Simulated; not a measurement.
# Slab bands of 1 layer of Pb on Ag(111), part 2 of 3

Aim: the slab bands of 1 layer of Pb on Ag(111), with their weight on the outer layers.

Plane-wave DFT, LDA, built-in PAW (the session's first sound run).

So far, work function, upper face (eV): step 2 (relaxing the slab) 3.71.

## (3) Bands and layer weights

Projections on the atoms tell how each level spreads over the atomic layers. In a slab this thin or layered, weight on the outer layers doesn't make a level a surface state.

The input, input.yaml:

```yaml
crystal:
  lattice:
    - [2.8920667351, 0.0, 0.0]
    - [1.4460333675, 2.504603262, 0.0]
    - [0.0, 0.0, 36.8909008079]
  atoms:
    - { symbol: Ag, position: [0.3333333333, 0.3333333333, 0.2501866964] }
    - { symbol: Ag, position: [0.6666666667, 0.6666666667, 0.3109788058] }
    - { symbol: Ag, position: [0.0, 0.0, 0.371981299] }
    - { symbol: Ag, position: [0.3333333333, 0.3333333333, 0.4359906495] }
    - { symbol: Ag, position: [0.6666666667, 0.6666666667, 0.5] }
    - { symbol: Ag, position: [0.0, 0.0, 0.5640093505] }
    - { symbol: Ag, position: [0.3333333333, 0.3333333333, 0.625358729] }
    - { symbol: Ag, position: [0.6666666667, 0.6666666667, 0.6868754061] }
    - { symbol: Pb, position: [0.0, 0.0, 0.757272944] }
kpoints:
  mp_grid: { grid: [18, 18, 1] }
  band_path:
    path: [[0, 0, 0], [0.5, 0, 0], [0.66666667, 0.33333333, 0], [0, 0, 0]]
    npoints: 24
hamiltonian:
  xc: lda
scf:
  occupations: { method: fermi_dirac, width: 0.05 }
  convergence: { dr2_threshold: 1.0e-09 }
efield:
  axis: 3
  dipole_correction: true
  ramp_position: 0.97
  ramp_width: 0.06
output:
  fatbands: true
  dos: { projected: true, e_range: [-8, 5] }
  write_potential: true
  write_density: true
  volumetric_format: npy
  elf: true
```

Launch:

```bash
dft run input.yaml --threads 4 --pin off --max-ram 12288MiB --backend cpu --events-out ev --progress --plain --runs-dir out
```

Numbers of over 12 decimals in the logs are rounded to 6 here.

What it wrote:

```text
[...]
Crystal: 9 atoms, lattice volume = 267.218 Å³
Basis set: ecut = 420 eV, 5211 PW (Γ)
Bands: 100, of which v1, the nominal top of the filled ones, is band 83 counted from 1 (82 counted from 0)
Symmetry: 6 space group operations
[...]
k-points: 37 of 324 (time reversal used)
[...]
SCF iter   1: F=—  HF=-71266.010391 eV  |F-HF|=—  |Δ(HF+E_count)|=         —  Δρ=9.84e-3  dr2=2.92e-1  ethr=1.77e-3  p=0.042 e·Å  D=2.87e-2 V/Å  ΔV_dip=-1.06 eV  dr2_dipole=2.23e-2  V_vac-E_F(+/−)=3.68/4.74 eV  ⟨swp⟩=6.7  Hψ=14860  notcnv=0  defer=144
[...]
SCF iter  10: F=-71265.953642 eV  HF=-71265.953642 eV  |F-HF|=3.93e-10  |Δ(HF+E_count)|=  7.13e-10  Δρ=3.58e-7  dr2=4.68e-10  ethr=1.00e-12  p=0.042 e·Å  D=2.87e-2 V/Å  ΔV_dip=-1.06 eV  dr2_dipole=3.87e-10  V_vac-E_F(+/−)=3.70/4.76 eV  ⟨swp⟩=13.4  Hψ=16703  notcnv=0
SCF 1 converged in 10 iterations: F = -71265.953642 eV  dr2 = 4.68e-10
[...]
NSCF: frozen V_eff on 73 k-points
efield: sawtooth ramp at fractional position 0.9700 (kept from the solve that this one continues, or follows in the run), width 0.0600; the density the first Hamiltonian is built on has a dipole p = 0.042 e·Å; the dipole correction subtracts the counter field D = 2.87e-2 V/Å, which shifts the + side's vacuum level by -1.06 eV against the − side's; the planar-averaged density in the ramp window peaks in size at 7.8e-7 e/Å³
[...]
SCF converged after 10 iterations
Free energy (F): -71265.953642 eV
[...]
Internal energy: -71265.933286 eV  (E = F + TS)
E sigma→0 (E₀):  -71265.943464 eV
Entropy (-TS):   -0.020356 eV (-2.262 meV/atom)
Fermi energy:    8.322637 eV
Dipole field:    D = 0.028713 V/Å  (p = 0.042402 e·Å, saw-weighted, corrected)
Work function:   Φ+ = 3.6994 eV   Φ− = 4.7586 eV
[...]
--- Band table (eV; the first three rows and the last of 37) ---
  k-point 0: bands = [... 79 lower, 5.0232, 5.2626, 5.2626, 5.3996, 5.3996, 5.6857, 6.9214, 8.2482, ... 13 higher]
  k-point 1: bands = [... 79 lower, 5.0279, 5.1654, 5.2670, 5.3171, 5.4041, 6.0378, 7.1765, 8.4431, ... 13 higher]
  k-point 2: bands = [... 79 lower, 5.0399, 5.1359, 5.2791, 5.4166, 5.7124, 6.5884, 7.7233, 8.9520, ... 13 higher]
  k-point 36: bands = [... 79 lower, 6.5341, 10.7419, 11.3582, 11.3836, 11.4882, 11.5705, 11.5757, 11.8693, ... 13 higher]
```

It took 2 min on 4 threads of Arm Neoverse V1, shared host; peak memory 1.7 GiB; 7.8 min of CPU time.

In the SCF lines HF is the Harris–Foulkes energy and dr2 the Hartree energy of the density residual, in eV; the loop may stop once dr2 is under the threshold and the program's other checks hold. Hψ counts applications of the Hamiltonian.

Numbers from this step:

```
work function, upper face      : 3.699 eV
work function, lower face      : 4.759 eV
dipole along the normal        : 0.04240 e·Å
step between the vacuum levels : -1.059 eV
```

The density of states has structure finer than the step of the table below, so its rows give means over 0.25 eV, whole bins alone (the curve runs from -8 to 2 eV). Peaks (eV: height): -5.980: 28.0, -5.100: 27.1, -4.900: 32.3, -4.610: 33.3, -4.450: 33.8, -3.050: 33.5, -2.920: 35.0.

Density of states against energy, zero at the Fermi level; means over each step:

| energy (eV) | density of states (states/eV a cell) |
| --- | --- |
| -7.75 | 0.722 |
| -7.50 | 1.08 |
| -7.25 | 1.14 |
| -7.00 | 1.25 |
| -6.75 | 1.54 |
| -6.50 | 5.75 |
| -6.25 | 17.1 |
| -6.00 | 23.9 |
| -5.75 | 20.4 |
| -5.50 | 16.7 |
| -5.25 | 19.6 |
| -5.00 | 23.4 |
| -4.75 | 27.0 |
| -4.50 | 27.8 |
| -4.25 | 20.3 |
| -4.00 | 21.9 |
| -3.75 | 24.0 |
| -3.50 | 21.3 |
| -3.25 | 21.8 |
| -3.00 | 28.2 |
| -2.75 | 10.1 |
| -2.50 | 3.00 |
| -2.25 | 2.40 |
| -2.00 | 2.27 |
| -1.75 | 2.24 |
| -1.50 | 2.19 |
| -1.25 | 2.18 |
| -1.00 | 2.21 |
| -0.75 | 2.51 |
| -0.50 | 2.78 |
| -0.25 | 2.46 |
| 0.00 | 2.74 |
| 0.25 | 2.65 |
| 0.50 | 2.98 |
| 0.75 | 2.15 |
| 1.00 | 2.46 |
| 1.25 | 3.13 |
| 1.50 | 2.49 |
| 1.75 | 2.20 |

Projected DOS per atom over height of the atomic layer and energy from the Fermi level. Layers: Ag Ag Ag Ag Ag Ag Ag Ag Pb from below.

Ten even steps from '_' (0.01 states/eV) to '@' (4.06 states/eV), each cell a mean:
```
__________________
________________..
__________________
________________..
________________..
________________..
__________________
__________________
__________________
________________..
++++++++++==::..__
%%##++****####==__
%%++######**##**__
%%==********++##__
%%%%%%%%%%%%**%%__
==++********##@@__
++++==**++++==++__
==%%##******##**__
..==--....--++--__
__________________
__________________
__________________
```
Columns: height of the atomic layer (Å) from 9.23 to 27.9 (not evenly spaced); rows upwards: energy from the Fermi level (eV) from -7.96 to 1.95.

Shares of the projected weight; 9 atomic layers. The electronic bands at the labelled points (eV, zero at the Fermi level):

```csv
point,band 80,band 81,band 82,band 83,band 84,band 85,band 86,band 87
Γ,-3.30,-3.06,-3.06,-2.92,-2.92,-2.64,-1.40,-0.07
halfway,-3.01,-3.00,-2.86,-2.21,-1.25,-0.16,1.09,2.42
M,-0.47,-0.15,0.27,0.65,0.95,1.17,1.36,1.49
halfway,0.73,1.04,1.21,1.44,1.71,2.03,2.37,2.43
K,-1.79,2.42,3.04,3.06,3.17,3.25,3.25,3.55
halfway,-2.92,-2.92,-2.44,-1.64,-0.68,0.41,1.65,2.84
Γ,-3.30,-3.06,-3.06,-2.92,-2.92,-2.64,-1.40,-0.07
```

Of the projections kept (top two layers, bottom two layers, interior), the largest for each band there; the rest of the weight can lie on other orbitals:

```csv
point,band 80,band 81,band 82,band 83,band 84,band 85,band 86,band 87
Γ,interior 0.70,interior 0.66,interior 0.66,interior 0.61,interior 0.61,interior 0.44,interior 0.37,bottom two layers 0.52
M,top two layers 0.88,top two layers 0.44,interior 0.66,interior 0.70,interior 0.62,interior 0.63,interior 0.68,bottom two layers 0.69
K,top two layers 0.99,top two layers 0.91,interior 0.58,interior 0.85,interior 0.95,bottom two layers 0.63,interior 0.67,interior 0.86
Γ,interior 0.70,interior 0.66,interior 0.66,interior 0.61,interior 0.61,interior 0.44,interior 0.37,bottom two layers 0.52
```

Surface states, by row:

```csv
point,level (eV from the Fermi level),share on the top two layers,share on the bottom two layers
K,-1.849,0.9882,0
K,-1.788,0.9906,0
M,-0.4738,0.8779,0.06585
```

Valence density in the ca plane at fractional y = 0.000, with atoms of Ag and Pb within 0.2 Å of it. It is the smooth field of the valence electrons, not physical close to the nuclei.

Values in e/Å³, 5 rows by 16 columns, each cell a mean:
```
 0  2  9  1  0  0  0  0  1  5  1  0  0  0  0  0
 0  0  1  0  1  0  1  0  0  1  0  0  0  0  0  0
 1  0  0  0  1  0  1  1  0  0  0  0  0  0  0  0
 0  1  2  0  0  0  0  0  0  2  0  0  0  0  0  0
 0  3 13  1  0  0  0  0  1  7  1  0  0  0  0  0
```
Columns run along c (16.0 Å, from fractional 0.51 to 0.94 of the cell), rows up along a (2.9 Å). Atoms in or near the plane, at fractional coordinates: Ag at (0.56, 0.00), Pb at (0.76, 0.00).

Electrostatic potential energy in the ca plane at fractional y = 0.000, with atoms of Ag and Pb within 0.2 Å of it. With pseudopotentials it is smooth inside the atoms' cores, unlike the true potential.

Ten even steps from '0' (-32 eV) to '9' (12 eV), each cell a mean:
```
99984000389999999999998401202799999999999999
89986323689888999988998720015899999999999999
68998767899766899866799875468999999999999999
57899999998645788755789988889999999999999999
57999888998656798755789887678999999999999999
78997545799878899877899841137899999999999999
99985101489999999999998500004899999999999999
99973000379999999999998402301799999999999999
```
Columns run along c (16.0 Å, from fractional 0.51 to 0.94 of the cell; values clipped at the 3rd and 97th percentile), rows up along a (2.9 Å). Atoms in or near the plane, at fractional coordinates: Ag at (0.56, 0.00), Pb at (0.76, 0.00).

ELF in the ca plane at fractional y = 0.000, with atoms of Ag and Pb within 0.2 Å of it. It is the smooth field of the valence electrons, not physical close to the nuclei.

Ten even steps from '0' (0.00) to '9' (0.83), each cell a mean:
```
22225787522222112222223430025554200000000000
22223565322222222222222343345543100000000000
32222232222233222233222334444431000000000000
43222222222344222344322233333211000000000000
32222222222343222233322233333321000000000000
22222444222222222222222344444442100000000000
22224676422222222222223431135554200000000000
22225898522222112222223420014554210000000000
```
Columns run along c (16.0 Å, from fractional 0.51 to 0.94 of the cell), rows up along a (2.9 Å). Atoms in or near the plane, at fractional coordinates: Ag at (0.56, 0.00), Pb at (0.76, 0.00).

The work function of the upper face is 3.70 eV.

## (4) With spin-orbit coupling

This step: plane-wave DFT, PBE, fully relativistic PAW with spin-orbit coupling.

Heavy atoms split their bands by spin-orbit coupling, so the bands are run again with fully relativistic files.

input.yaml, the sections that differ from step 3:

```yaml
hamiltonian:
  xc: pbe
  pseudopotentials: { kind: paw_fr }
magnetization:
  noncollinear: true
  spin_orbit: true
scf:
  occupations: { method: fermi_dirac, width: 0.05 }
  convergence: { dr2_threshold: 1.0e-08 }
output:
  fatbands: true
  write_potential: true
  write_density: true
  volumetric_format: npy
kpoints:
  mp_grid: { grid: [18, 18, 1] }
  band_path:
    path: [[0, 0, 0], [0.5, 0, 0], [0.66666667, 0.33333333, 0], [0, 0, 0]]
    npoints: 14
# crystal, efield: as in step 3
```

What it wrote:

```text
[...]
non-collinear run that drives no moment, with spin-orbit: no starting moment large enough to seed its density (crystal.atoms[].spin), no starting occupations that ask for one, no magnetisation constraint and no magnetic field, so the semilocal B_xc is pinned to zero
Crystal: 9 atoms, lattice volume = 267.218 Å³
Basis set: ecut = 420 eV, 5211 PW (Γ)
Bands: 200, of which v1, the nominal top of the filled ones, is band 166 counted from 1 (165 counted from 0)
Symmetry: 6 space group operations + 6 with time reversal
[...]
k-points: 37 of 324 (time reversal used)
Projection manifold: j_resolved (fully-relativistic pseudo-atomic orbitals)
[...]
SCF iter   1: F=—  HF=-72688.674277 eV  |F-HF|=—  |Δ(HF+E_count)|=         —  Δρ=5.12e-2  dr2=9.27e0  dr2_m=0.00e0 (ungated)  ethr=3.10e-3  |M|=0.00e0 ∫|m|=0.00e0 μB  |m|>n=0.0e0 m-floor=0.0e0 τ_xc=0.0e0  β_m=1.00  p=-0.000 e·Å  D=-6.44e-9 V/Å  ΔV_dip=0.00 eV  dr2_dipole=1.44e0  V_vac-E_F(+/−)=4.64/4.64 eV  ⟨swp⟩=9.1  Hψ=40459  notcnv=0  defer=600
[...]
spin=Noncollinear: LDOS preconditioning applied to the charge; magnetization (m_x, m_y, m_z) channels mix plain (no charge-response kernel on spin).
SCF iter   2: F=—  HF=-72689.892491 eV  |F-HF|=—  |Δ(HF+E_count)|=    1.22e0  Δρ=7.10e-2  dr2=1.07e1  dr2_m=0.00e0 (ungated)  ethr=3.10e-3  |M|=0.00e0 ∫|m|=0.00e0 μB  |m|>n=0.0e0 m-floor=0.0e0 τ_xc=0.0e0  β_m=0.59  p=0.032 e·Å  D=2.19e-2 V/Å  ΔV_dip=-0.81 eV  dr2_dipole=6.16e-2  V_vac-E_F(+/−)=3.56/4.37 eV  ⟨swp⟩=2.6  Hψ=15926  notcnv=0  defer=898
[...]
SCF iter  10: F=-72686.612460 eV  HF=-72686.612460 eV  |F-HF|=1.66e-9  |Δ(HF+E_count)|=   3.86e-8  Δρ=1.77e-6  dr2=7.61e-9  dr2_m=0.00e0 (ungated)  ethr=6.02e-12  |M|=0.00e0 ∫|m|=0.00e0 μB  |m|>n=0.0e0 m-floor=0.0e0 τ_xc=0.0e0  p=0.036 e·Å  D=2.44e-2 V/Å  ΔV_dip=-0.90 eV  dr2_dipole=9.48e-10  V_vac-E_F(+/−)=3.45/4.35 eV  ⟨swp⟩=13.1  Hψ=43896  notcnv=0
SCF 1 converged in 10 iterations: F = -72686.612460 eV  dr2 = 7.61e-9
[...]
SCF converged after 10 iterations
Magnetization: |M| = 0.0000 μB,  M = (+0.0000, +0.0000, +0.0000) μB
Absolute magnetization: 0.0000 μB (∫|m|)
  site 0: m = (+0.0000, +0.0000, +0.0000) μB, |m| = 0.0000 μB  (R = 1.15 Å)
  site 1: m = (+0.0000, +0.0000, +0.0000) μB, |m| = 0.0000 μB  (R = 1.15 Å)
  site 2: m = (+0.0000, +0.0000, +0.0000) μB, |m| = 0.0000 μB  (R = 1.16 Å)
  site 3: m = (+0.0000, +0.0000, +0.0000) μB, |m| = 0.0000 μB  (R = 1.19 Å)
  site 4: m = (+0.0000, +0.0000, +0.0000) μB, |m| = 0.0000 μB  (R = 1.19 Å)
  site 5: m = (+0.0000, +0.0000, +0.0000) μB, |m| = 0.0000 μB  (R = 1.16 Å)
  site 6: m = (+0.0000, +0.0000, +0.0000) μB, |m| = 0.0000 μB  (R = 1.16 Å)
  site 7: m = (+0.0000, +0.0000, +0.0000) μB, |m| = 0.0000 μB  (R = 1.16 Å)
  site 8: m = (+0.0000, +0.0000, +0.0000) μB, |m| = 0.0000 μB  (R = 1.19 Å)
Free energy (F): -72686.612460 eV
[...]
Internal energy: -72686.594454 eV  (E = F + TS)
E sigma→0 (E₀):  -72686.603457 eV
Entropy (-TS):   -0.018006 eV (-2.001 meV/atom)
Fermi energy:    8.693319 eV
Dipole field:    D = 0.024400 V/Å  (p = 0.036032 e·Å, saw-weighted, corrected)
Work function:   Φ+ = 3.4498 eV   Φ− = 4.3499 eV
[...]
--- Band table (eV; the first three rows and the last of 37) ---
  k-point 0: bands = [... 162 lower, 5.5956, 5.5956, 5.6878, 5.6878, 5.8144, 5.8144, 6.0974, 6.0974, ... 30 higher]
  k-point 1: bands = [... 162 lower, 5.5747, 5.5948, 5.6746, 5.6892, 5.7597, 5.7602, 6.4233, 6.4269, ... 30 higher]
  k-point 2: bands = [... 162 lower, 5.6087, 5.6133, 5.7323, 5.7328, 6.0797, 6.0893, 6.9666, 6.9671, ... 30 higher]
  k-point 36: bands = [... 162 lower, 11.7655, 11.7677, 11.7869, 11.7869, 11.8858, 11.8899, 11.9678, 11.9684, ... 30 higher]
```

The job ended after 13 min (4 threads; peak memory 5.8 GiB).

This step gave:

```yaml
energy_at_zero_smearing: -72686.6035 eV
work_function_upper_face: 3.450 eV
work_function_lower_face: 4.350 eV
dipole_along_the_normal: 0.03603 e·Å
step_between_the_vacuum_levels: -0.9001 eV
```

Shares of the projected weight; 9 atomic layers. Electronic bands along the path, in eV, zero at the Fermi level:

```csv
point,band 163,band 164,band 165,band 166,band 167,band 168,band 169,band 170
Γ,-3.10,-3.10,-3.01,-3.01,-2.88,-2.88,-2.60,-2.60
halfway,-2.92,-2.91,-2.21,-2.20,-1.26,-1.24,-0.16,-0.14
M,0.28,0.28,0.66,0.66,0.96,0.96,1.19,1.19
halfway,1.21,1.22,1.45,1.46,1.72,1.73,2.03,2.05
K,3.07,3.07,3.09,3.09,3.19,3.20,3.27,3.28
halfway,-2.43,-2.42,-1.64,-1.63,-0.69,-0.67,0.40,0.43
Γ,-3.10,-3.10,-3.01,-3.01,-2.88,-2.88,-2.60,-2.60
```

Of the projections kept (top two layers, bottom two layers, interior), the largest for each band there; the rest of the weight can lie on other orbitals:

```csv
point,band 163,band 164,band 165,band 166,band 167,band 168,band 169,band 170
Γ,interior 0.62,interior 0.62,interior 0.65,interior 0.65,interior 0.61,interior 0.61,interior 0.44,interior 0.44
M,interior 0.65,interior 0.65,interior 0.70,interior 0.70,interior 0.62,interior 0.62,interior 0.62,interior 0.62
K,interior 0.58,interior 0.60,interior 0.82,interior 0.84,interior 0.95,interior 0.95,bottom two layers 0.59,bottom two layers 0.63
Γ,interior 0.62,interior 0.62,interior 0.65,interior 0.65,interior 0.61,interior 0.61,interior 0.44,interior 0.44
```

Surface states, by row:

```
point  level (eV from the Fermi level)  share on the top two layers  share on the bottom two layers
    K                           -2.352                       0.9715                               0
    K                           -2.348                       0.9725                         1.01e-6
    K                           -1.276                       0.9954                               0
    K                           -1.159                        0.994                               0
    M                          -0.4535                       0.8746                         0.07818
    M                          -0.4535                       0.8746                         0.07818
```

The work function of the upper face is 3.45 eV.

## (5) Close to the zone centre

A Rashba splitting shows at small k, so a short path out of the zone centre is sampled finely.

Edit input.yaml of step 4 so:

```diff
@@ -36,4 +36,2 @@
   mp_grid: { grid: [18, 18, 1] }
-  band_path:
-    path: [[0, 0, 0], [0.5, 0, 0], [0.66666667, 0.33333333, 0], [0, 0, 0]]
-    npoints: 14
+  band_path: { path: [[0, 0, 0], [0.1196, 0, 0]], npoints: 30 }
```

What it wrote:

```text
[...]
Crystal: 9 atoms, lattice volume = 267.218 Å³
Basis set: ecut = 420 eV, 5211 PW (Γ)
Bands: 200, of which v1, the nominal top of the filled ones, is band 166 counted from 1 (165 counted from 0)
Symmetry: 6 space group operations + 6 with time reversal
[...]
k-points: 37 of 324 (time reversal used)
Projection manifold: j_resolved (fully-relativistic pseudo-atomic orbitals)
[...]
SCF iter   1: F=—  HF=-72688.674277 eV  |F-HF|=—  |Δ(HF+E_count)|=         —  Δρ=5.12e-2  dr2=9.27e0  dr2_m=0.00e0 (ungated)  ethr=3.10e-3  |M|=0.00e0 ∫|m|=0.00e0 μB  |m|>n=0.0e0 m-floor=0.0e0 τ_xc=0.0e0  β_m=1.00  p=-0.000 e·Å  D=-6.44e-9 V/Å  ΔV_dip=0.00 eV  dr2_dipole=1.44e0  V_vac-E_F(+/−)=4.64/4.64 eV  ⟨swp⟩=9.1  Hψ=40459  notcnv=0  defer=600
[...]
SCF iter  10: F=-72686.612460 eV  HF=-72686.612460 eV  |F-HF|=1.66e-9  |Δ(HF+E_count)|=   3.86e-8  Δρ=1.77e-6  dr2=7.61e-9  dr2_m=0.00e0 (ungated)  ethr=6.02e-12  |M|=0.00e0 ∫|m|=0.00e0 μB  |m|>n=0.0e0 m-floor=0.0e0 τ_xc=0.0e0  p=0.036 e·Å  D=2.44e-2 V/Å  ΔV_dip=-0.90 eV  dr2_dipole=9.48e-10  V_vac-E_F(+/−)=3.45/4.35 eV  ⟨swp⟩=13.1  Hψ=43896  notcnv=0
SCF 1 converged in 10 iterations: F = -72686.612460 eV  dr2 = 7.61e-9
[...]
SCF converged after 10 iterations
Magnetization: |M| = 0.0000 μB,  M = (+0.0000, +0.0000, +0.0000) μB
Absolute magnetization: 0.0000 μB (∫|m|)
  site 0: m = (+0.0000, +0.0000, +0.0000) μB, |m| = 0.0000 μB  (R = 1.15 Å)
  site 1: m = (+0.0000, +0.0000, +0.0000) μB, |m| = 0.0000 μB  (R = 1.15 Å)
  site 2: m = (+0.0000, +0.0000, +0.0000) μB, |m| = 0.0000 μB  (R = 1.16 Å)
  site 3: m = (+0.0000, +0.0000, +0.0000) μB, |m| = 0.0000 μB  (R = 1.19 Å)
  site 4: m = (+0.0000, +0.0000, +0.0000) μB, |m| = 0.0000 μB  (R = 1.19 Å)
  site 5: m = (+0.0000, +0.0000, +0.0000) μB, |m| = 0.0000 μB  (R = 1.16 Å)
  site 6: m = (+0.0000, +0.0000, +0.0000) μB, |m| = 0.0000 μB  (R = 1.16 Å)
  site 7: m = (+0.0000, +0.0000, +0.0000) μB, |m| = 0.0000 μB  (R = 1.16 Å)
  site 8: m = (+0.0000, +0.0000, +0.0000) μB, |m| = 0.0000 μB  (R = 1.19 Å)
Free energy (F): -72686.612460 eV
[...]
Internal energy: -72686.594454 eV  (E = F + TS)
E sigma→0 (E₀):  -72686.603457 eV
Entropy (-TS):   -0.018006 eV (-2.001 meV/atom)
Fermi energy:    8.693319 eV
Dipole field:    D = 0.024400 V/Å  (p = 0.036032 e·Å, saw-weighted, corrected)
Work function:   Φ+ = 3.4498 eV   Φ− = 4.3499 eV
[...]
--- Band table (eV; the first three rows and the last of 37) ---
  k-point 0: bands = [... 162 lower, 5.5956, 5.5956, 5.6878, 5.6878, 5.8144, 5.8144, 6.0974, 6.0974, ... 30 higher]
  k-point 1: bands = [... 162 lower, 5.5747, 5.5948, 5.6746, 5.6892, 5.7597, 5.7602, 6.4233, 6.4269, ... 30 higher]
  k-point 2: bands = [... 162 lower, 5.6087, 5.6133, 5.7323, 5.7328, 6.0797, 6.0893, 6.9666, 6.9671, ... 30 higher]
  k-point 36: bands = [... 162 lower, 11.7655, 11.7677, 11.7869, 11.7869, 11.8858, 11.8899, 11.9678, 11.9684, ... 30 higher]
```

Run time: 11 min. Hardware: 4 threads; peak memory 5.8 GiB.

(Part 2 of 3 ends here.)

[Logs are printed without paths, hosts, clocks, repeated set-up lines and the standing remarks that a program may print on its own settings, such as how far it seeks lower states.]

[Hosts, paths, dates, database ids (printed as entryN), source tags and the programs' standing remarks are cut or masked in the printed files.]

[Maps of the electrostatic potential energy from the program leave out the sawtooth potential of an applied field or a dipole correction, so their vacuum need not be flat; planar profiles and work functions include it.]

[The density of states shown here was stored with 400 of the rows of the run's finer table, so its peaks can read low, often by over a quarter, or be missed, and its means over a window can be off by a tenth or more.]
